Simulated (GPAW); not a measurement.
# Settings that the conductance of a Co chain with one bond drawn out by 1.4 Å needs, part 2 of 5

Aim: the cheapest settings that leave the conductance of a Co chain with one bond drawn out by 1.4 Å unchanged.

GPAW 26.7.0; GPAW LCAO, PAW setups; Landauer transmission from Green's functions with principal layers (ASE), zero bias.

So far, conductance (G₀): step 2 (base settings) 0.494; step 3 (6 atoms, SCF mesh 1×1×5) 0.499; step 4 (lead periods between scatterer and principal layer, 8 atoms …) 0.486.

## 5. Varying the lead periods between scatterer and principal layer, 14 atoms: buffer = 4

System of this step: Co chain with one bond drawn out by 1.4 Å. The cell holds 14 atoms: 14 Co. Cell: a = 9.000 Å, b = 9.000 Å, c = 31.500 Å, α = 90.0°, β = 90.0°, γ = 90.0°. Regions: left lead, 7 atoms (7 Co); right lead, 7 atoms (7 Co). Vacuum lies along a and b. The structure is stacked along c, and the current runs across the ab planes.

run.py

```python
import json
import numpy as np
from ase import Atoms
from ase.transport.calculators import TransportCalculator
from gpaw import GPAW, FermiDirac
from gpaw.lcao.tools import get_lcao_hamiltonian
from scipy.linalg import eigh

# The junction with lead layers at both ends, along the third cell vector
device = Atoms(
    ['Co', 'Co', 'Co', 'Co', 'Co', 'Co', 'Co', 'Co', 'Co', 'Co', 'Co', 'Co', 'Co', 'Co'],
    positions=[
        [4.50000, 4.50000, 1.07500],
        [4.50000, 4.50000, 3.22500],
        [4.50000, 4.50000, 5.37500],
        [4.50000, 4.50000, 7.52500],
        [4.50000, 4.50000, 9.67500],
        [4.50000, 4.50000, 11.82500],
        [4.50000, 4.50000, 13.97500],
        [4.50000, 4.50000, 17.52500],
        [4.50000, 4.50000, 19.67500],
        [4.50000, 4.50000, 21.82500],
        [4.50000, 4.50000, 23.97500],
        [4.50000, 4.50000, 26.12500],
        [4.50000, 4.50000, 28.27500],
        [4.50000, 4.50000, 30.42500]],
    cell=[[9.0, 0.0, 0.0], [0.0, 9.0, 0.0], [0.0, 0.0, 31.5]],
    pbc=True,
    magmoms=[2.0, 2.0, 2.0, 2.0, 2.0, 2.0, 2.0, 2.0, 2.0, 2.0, 2.0, 2.0, 2.0, 2.0])

# One principal layer of the lead: the first 3 atoms of the device
lead = Atoms(
    ['Co', 'Co', 'Co'],
    positions=[
        [4.50000, 4.50000, 1.07500],
        [4.50000, 4.50000, 3.22500],
        [4.50000, 4.50000, 5.37500]],
    cell=[[9.0, 0.0, 0.0], [0.0, 9.0, 0.0], [0.0, 0.0, 6.45]],
    pbc=True,
    magmoms=[2.0, 2.0, 2.0])

settings = dict(mode='lcao', basis='szp(dzp)', xc='LDA', h=0.18,
                occupations=FermiDirac(0.1), maxiter=250,
                mixer=dict(beta=0.05, nmaxold=8, weight=100.0),
                convergence=dict(density=0.0001))
energies = np.arange(-2, 2 + 1e-9, 0.05)
eta = 0.0001
n1, n2 = 1, 1
# k and -k transmit alike, so half of the mesh across the current serves
mesh = [(i, j) for i in range(n1) for j in range(n2) if (i, j) <= (-i % n1, -j % n2)]
weights = np.array([1 if (i, j) == (-i % n1, -j % n2) else 2 for i, j in mesh]) / (n1 * n2)

# [... helper functions left out ...]
fermi_lead = ground_state(lead, (1, 1, 18), 'lead.txt')
fermi_device = ground_state(device, (1, 1, 3), 'device.txt')
# [... loop over the mesh left out, but for ...]
        # Shift the lead onto the potential of the device's first layer
        shift = ((H[:, 0, 0] - H0[:, 0, 0]) / S0[0, 0]).real.mean()
# [...]
kT = 8.617333e-5 * 300
bias = [0.1, 0.2, 0.5, 1.0, 1.5, 2.0]
# [... integrals and printing left out ...]
```

Launch:

```sh
$ OMP_NUM_THREADS=1 OPENBLAS_NUM_THREADS=1 python run.py
```

Output:

```text
basis functions: device 126, principal layer 27
Fermi level: lead -0.6776 eV, device -0.7566 eV; lead shifted by -0.0091 eV
largest coupling past the next layer 3.42e-05 eV, largest misfit of the first layer 0.066 eV
  E-E_F (eV)   T up        T down      [channel counts left out]
    -2.000    5.7370e-01  5.5798e-01
    -1.950    5.7405e-01  5.6462e-01
    -1.900    5.7697e-01  5.7121e-01
[...]
1.950    4.1598e-01  3.6300e-01
     2.000    4.1392e-01  3.6684e-01
conductance at 300 K: 0.50054 G0 a cell; thermopower 1.003 uV/K
current from the zero-bias T(E) at 0.1 V: 3.8768 uA
current from the zero-bias T(E) at 0.2 V: 7.7454 uA
current from the zero-bias T(E) at 0.5 V: 19.23 uA
current from the zero-bias T(E) at 1.0 V: 37.719 uA
current from the zero-bias T(E) at 1.5 V: 54.807 uA
current from the zero-bias T(E) at 2.0 V: 70.617 uA
```

The job ended after 2.5 min (1 thread of Arm Neoverse V2, shared host; peak memory 1.8 GiB).

Each spin. Table of transmission, zone mean by energy, zero at the Fermi level:

```
energy (eV)  T, spin up  T, spin down
     -2.000       0.574         0.558
     -1.800       0.590         0.585
     -1.600       0.618         0.609
     -1.500       0.625         0.615
     -1.400       0.620         0.619
     -1.200       0.559         0.628
     -1.000       0.459         0.633
     -0.800       0.396         0.627
     -0.600       0.416         0.611
     -0.400       0.432         0.588
     -0.200       0.443         0.571
      0.000       0.451         0.552
      0.200       0.455         0.502
      0.400       0.457         0.425
      0.450       0.457         0.403
      0.600       0.456         0.321
      0.800       0.453         0.126
      1.000       0.449         0.181
      1.200       0.443         0.239
      1.400       0.437         0.287
      1.600       0.430         0.323
      1.800       0.422         0.349
      2.000       0.414         0.367
```

The conductance, 0.501 G₀, lies 1.4 % above that of the base run. Couplings past the next layer reach 3.4e-5 eV, small enough to drop; the matrix elements of the cell's first layer differ from the bulk lead's by up to 0.066 eV. That layer keeps its own values in the calculation, and only beyond it is the lead taken as perfect.

## 6. Varying the lead periods between scatterer and principal layer, 18 atoms: buffer = 6

System of this step: Co chain with one bond drawn out by 1.4 Å. The cell holds 18 atoms: 18 Co. Its edges and angles: a = 9.000 Å, b = 9.000 Å, c = 40.100 Å, α = 90.0°, β = 90.0°, γ = 90.0°. Regions: left lead, 9 atoms (9 Co); right lead, 9 atoms (9 Co). Vacuum lies along a and b. The structure is stacked along c, and the current runs across the ab planes.

Edit run.py of step 5 so:

```diff
@@ -10,3 +10,3 @@
 device = Atoms(
-    ['Co', 'Co', 'Co', 'Co', 'Co', 'Co', 'Co', 'Co', 'Co', 'Co', 'Co', 'Co', 'Co', 'Co'],
+    ['Co', 'Co', 'Co', 'Co', 'Co', 'Co', 'Co', 'Co', 'Co', 'Co', 'Co', 'Co', 'Co', 'Co', 'Co', 'Co', 'Co', 'Co'],
     positions=[
@@ -19,4 +19,4 @@
         [4.50000, 4.50000, 13.97500],
-        [4.50000, 4.50000, 17.52500],
-        [4.50000, 4.50000, 19.67500],
+        [4.50000, 4.50000, 16.12500],
+        [4.50000, 4.50000, 18.27500],
         [4.50000, 4.50000, 21.82500],
@@ -25,6 +25,10 @@
         [4.50000, 4.50000, 28.27500],
-        [4.50000, 4.50000, 30.42500]],
-    cell=[[9.0, 0.0, 0.0], [0.0, 9.0, 0.0], [0.0, 0.0, 31.5]],
+        [4.50000, 4.50000, 30.42500],
+        [4.50000, 4.50000, 32.57500],
+        [4.50000, 4.50000, 34.72500],
+        [4.50000, 4.50000, 36.87500],
+        [4.50000, 4.50000, 39.02500]],
+    cell=[[9.0, 0.0, 0.0], [0.0, 9.0, 0.0], [0.0, 0.0, 40.1]],
     pbc=True,
-    magmoms=[2.0, 2.0, 2.0, 2.0, 2.0, 2.0, 2.0, 2.0, 2.0, 2.0, 2.0, 2.0, 2.0, 2.0])
+    magmoms=[2.0, 2.0, 2.0, 2.0, 2.0, 2.0, 2.0, 2.0, 2.0, 2.0, 2.0, 2.0, 2.0, 2.0, 2.0, 2.0, 2.0, 2.0])
 
@@ -54,3 +58,3 @@
 fermi_lead = ground_state(lead, (1, 1, 18), 'lead.txt')
-fermi_device = ground_state(device, (1, 1, 3), 'device.txt')
+fermi_device = ground_state(device, (1, 1, 2), 'device.txt')
 # [... loop over the mesh left out, but for ...]
```

Output:

```text
basis functions: device 162, principal layer 27
Fermi level: lead -0.6776 eV, device -0.7428 eV; lead shifted by -0.0027 eV
largest coupling past the next layer 3.42e-05 eV, largest misfit of the first layer 0.014 eV
  E-E_F (eV)   T up        T down      [channel counts left out]
    -2.000    5.7901e-01  5.5691e-01
    -1.950    5.7955e-01  5.6324e-01
    -1.900    5.8096e-01  5.6948e-01
[...]
1.950    4.1575e-01  3.6271e-01
     2.000    4.1377e-01  3.6630e-01
conductance at 300 K: 0.50018 G0 a cell; thermopower 0.9002 uV/K
current from the zero-bias T(E) at 0.1 V: 3.8743 uA
current from the zero-bias T(E) at 0.2 V: 7.742 uA
current from the zero-bias T(E) at 0.5 V: 19.243 uA
current from the zero-bias T(E) at 1.0 V: 37.794 uA
current from the zero-bias T(E) at 1.5 V: 54.898 uA
current from the zero-bias T(E) at 2.0 V: 70.657 uA
```

It took 4 min on 1 thread; peak memory 2.1 GiB.

Each spin. The transmission, zone mean by energy, zero at the Fermi level:

```
energy (eV)  T, spin up  T, spin down
      -2.00       0.579         0.557
      -1.85       0.583         0.576
      -1.70       0.596         0.598
      -1.60       0.611         0.606
      -1.45       0.627         0.613
      -1.30       0.597         0.619
      -1.15       0.540         0.625
      -1.05       0.488         0.628
      -0.90       0.383         0.629
      -0.75       0.401         0.624
      -0.60       0.416         0.612
      -0.50       0.425         0.601
      -0.35       0.436         0.584
      -0.20       0.444         0.570
      -0.05       0.450         0.556
       0.00       0.452         0.549
       0.05       0.453         0.541
       0.20       0.456         0.505
       0.35       0.457         0.451
       0.40       0.457         0.429
       0.50       0.457         0.380
       0.60       0.456         0.320
       0.75       0.454         0.113
       0.90       0.451         0.150
       1.05       0.447         0.196
       1.15       0.444         0.225
       1.30       0.439         0.266
       1.45       0.434         0.299
       1.60       0.429         0.324
       1.70       0.425         0.338
       1.85       0.420         0.354
       2.00       0.414         0.366
```

The conductance, 0.500 G₀, lies 1.3 % above that of the base run. Couplings past the next layer reach 3.4e-5 eV, small enough to drop; the matrix elements of the cell's first layer differ from the bulk lead's by up to 0.014 eV. That layer keeps its own values in the calculation, and only beyond it is the lead taken as perfect.

## 7. Convergence in the lead periods between scatterer and principal layer

The runs and the base run on one axis.

This step: convergence of the conductance (GPAW 26.7.0).

Conductance against lead periods between scatterer and principal layer:

```
lead periods between scatterer and principal layer  conductance (G₀)
                                              0.00             0.499
                                              1.00             0.486
                                              2.00             0.494
                                              4.00             0.501
                                              6.00             0.500
```

## 8. Width of the vacuum box

The images of the wire across the vacuum must not overlap or polarise each other.

This step: GPAW LCAO, PAW setups; Landauer transmission from Green's functions with principal layers (ASE), zero bias (GPAW 26.7.0).

System of this step: Co chain with one bond drawn out by 1.4 Å. The cell holds 10 atoms: 10 Co. Its edges and angles: a = 5.000 Å, b = 5.000 Å, c = 22.900 Å, α = 90.0°, β = 90.0°, γ = 90.0°. Regions: left lead, 5 atoms (5 Co); right lead, 5 atoms (5 Co). Vacuum lies along a and b. The structure is stacked along c, and the current runs across the ab planes.

run.py

```python
import json
import numpy as np
from ase import Atoms
from ase.transport.calculators import TransportCalculator
from gpaw import GPAW, FermiDirac
from gpaw.lcao.tools import get_lcao_hamiltonian
from scipy.linalg import eigh

# The junction with lead layers at both ends, along the third cell vector
device = Atoms(
    ['Co', 'Co', 'Co', 'Co', 'Co', 'Co', 'Co', 'Co', 'Co', 'Co'],
    positions=[
        [2.50000, 2.50000, 1.07500],
        [2.50000, 2.50000, 3.22500],
        [2.50000, 2.50000, 5.37500],
        [2.50000, 2.50000, 7.52500],
        [2.50000, 2.50000, 9.67500],
        [2.50000, 2.50000, 13.22500],
        [2.50000, 2.50000, 15.37500],
        [2.50000, 2.50000, 17.52500],
        [2.50000, 2.50000, 19.67500],
        [2.50000, 2.50000, 21.82500]],
    cell=[[5.0, 0.0, 0.0], [0.0, 5.0, 0.0], [0.0, 0.0, 22.9]],
    pbc=True,
    magmoms=[2.0, 2.0, 2.0, 2.0, 2.0, 2.0, 2.0, 2.0, 2.0, 2.0])

# One principal layer of the lead: the first 3 atoms of the device
lead = Atoms(
    ['Co', 'Co', 'Co'],
    positions=[
        [2.50000, 2.50000, 1.07500],
        [2.50000, 2.50000, 3.22500],
        [2.50000, 2.50000, 5.37500]],
    cell=[[5.0, 0.0, 0.0], [0.0, 5.0, 0.0], [0.0, 0.0, 6.45]],
    pbc=True,
    magmoms=[2.0, 2.0, 2.0])

settings = dict(mode='lcao', basis='szp(dzp)', xc='LDA', h=0.18,
                occupations=FermiDirac(0.1), maxiter=250,
                mixer=dict(beta=0.05, nmaxold=8, weight=100.0),
                convergence=dict(density=0.0001))
energies = np.arange(-2, 2 + 1e-9, 0.05)
eta = 0.0001
n1, n2 = 1, 1
# k and -k transmit alike, so half of the mesh across the current serves
mesh = [(i, j) for i in range(n1) for j in range(n2) if (i, j) <= (-i % n1, -j % n2)]
weights = np.array([1 if (i, j) == (-i % n1, -j % n2) else 2 for i, j in mesh]) / (n1 * n2)

# [... helper functions left out ...]
fermi_lead = ground_state(lead, (1, 1, 18), 'lead.txt')
fermi_device = ground_state(device, (1, 1, 4), 'device.txt')
# [... loop over the mesh left out, but for ...]
        # Shift the lead onto the potential of the device's first layer
        shift = ((H[:, 0, 0] - H0[:, 0, 0]) / S0[0, 0]).real.mean()
# [...]
kT = 8.617333e-5 * 300
bias = [0.1, 0.2, 0.5, 1.0, 1.5, 2.0]
# [... integrals and printing left out ...]
```

Output:

```text
basis functions: device 90, principal layer 27
Fermi level: lead 0.8813 eV, device 0.6338 eV; lead shifted by 0.0070 eV
largest coupling past the next layer 3.42e-05 eV, largest misfit of the first layer 0.071 eV
  E-E_F (eV)   T up        T down      [channel counts left out]
    -2.000    5.4910e-01  5.4730e-01
    -1.950    5.4881e-01  5.5345e-01
    -1.900    5.5087e-01  5.5952e-01
    -1.850    5.5376e-01  5.6572e-01
    -1.800    5.5997e-01  5.7668e-01
    -1.750    5.6755e-01  5.8225e-01
    -1.700    5.7639e-01  5.8593e-01
    -1.650    5.8574e-01  5.8910e-01
    -1.600    5.9564e-01  5.9201e-01
    -1.550    6.0491e-01  5.9474e-01
    -1.500    6.1267e-01  5.9732e-01
    -1.450    6.1771e-01  5.9969e-01
    -1.400    6.1860e-01  6.0186e-01
    -1.350    6.1397e-01  6.0384e-01
    -1.300    6.0287e-01  6.0563e-01
    -1.250    5.8534e-01  6.0722e-01
[...]
1.650    4.1390e-01  3.0816e-01
     1.700    4.1195e-01  3.1570e-01
     1.750    4.0995e-01  3.2269e-01
     1.800    4.0789e-01  3.2913e-01
     1.850    4.0578e-01  3.3506e-01
     1.900    4.0363e-01  3.4049e-01
     1.950    4.0144e-01  3.4545e-01
     2.000    3.9920e-01  3.4996e-01
conductance at 300 K: 0.4767 G0 a cell; thermopower 0.7284 uV/K
current from the zero-bias T(E) at 0.1 V: 3.6928 uA
current from the zero-bias T(E) at 0.2 V: 7.3811 uA
current from the zero-bias T(E) at 0.5 V: 18.372 uA
current from the zero-bias T(E) at 1.0 V: 36.119 uA
current from the zero-bias T(E) at 1.5 V: 52.348 uA
current from the zero-bias T(E) at 2.0 V: 67.539 uA
```

Elapsed: 52 s, on 1 thread; peak memory 0.6 GiB.

This step gave:

| Item | Value |
| --- | --- |
| conductance | 0.4767 G₀ |
| largest misfit of the first principal layer | 0.07107 eV |
| shift that aligns the lead | 0.006974 eV |
| basis functions of the junction | 90 |
| transmission at the Fermi level, spin up | 0.4296 |
| transmission at the Fermi level, spin down | 0.5243 |

Each spin. Table of transmission, zone mean by energy, zero at the Fermi level:

```
energy (eV)  T, spin up  T, spin down
      -2.00       0.549         0.547
      -1.85       0.554         0.566
      -1.70       0.576         0.586
      -1.60       0.596         0.592
      -1.45       0.618         0.600
      -1.40       0.619         0.602
      -1.30       0.603         0.606
      -1.15       0.535         0.610
      -1.05       0.477         0.610
      -0.90       0.374         0.607
      -0.75       0.387         0.599
      -0.60       0.399         0.586
      -0.50       0.406         0.576
      -0.35       0.415         0.559
      -0.20       0.422         0.544
      -0.05       0.428         0.530
       0.00       0.430         0.524
       0.05       0.431         0.518
       0.20       0.434         0.488
       0.35       0.437         0.437
       0.50       0.438         0.358
       0.55       0.438         0.324
       0.60       0.438         0.287
       0.75       0.437         0.108
       0.90       0.435         0.141
       1.05       0.432         0.180
       1.15       0.430         0.206
       1.30       0.426         0.242
       1.45       0.421         0.274
       1.60       0.416         0.300
       1.70       0.412         0.316
       1.85       0.406         0.335
       2.00       0.399         0.350
```

Not self-consistent under bias; the bias window is split evenly. Table of current through one cell, from the zero-bias transmission by bias:

```
bias (V)  current through one cell, from the zero-bias transmission (μA)
   0.100                                                            3.69
   0.200                                                            7.38
   0.500                                                            18.4
   1.000                                                            36.1
   1.500                                                            52.3
   2.000                                                            67.5
```

The conductance, 0.477 G₀, lies 3.5 % below that of the base run.

(Continued in part 3 of 5.)

[Logs are printed without paths, hosts, clocks, repeated set-up lines and the standing remarks that a program may print on its own settings, such as how far it seeks lower states.]

[Hosts, paths, dates, database ids (printed as entryN), source tags and the programs' standing remarks are cut or masked in the printed files.]
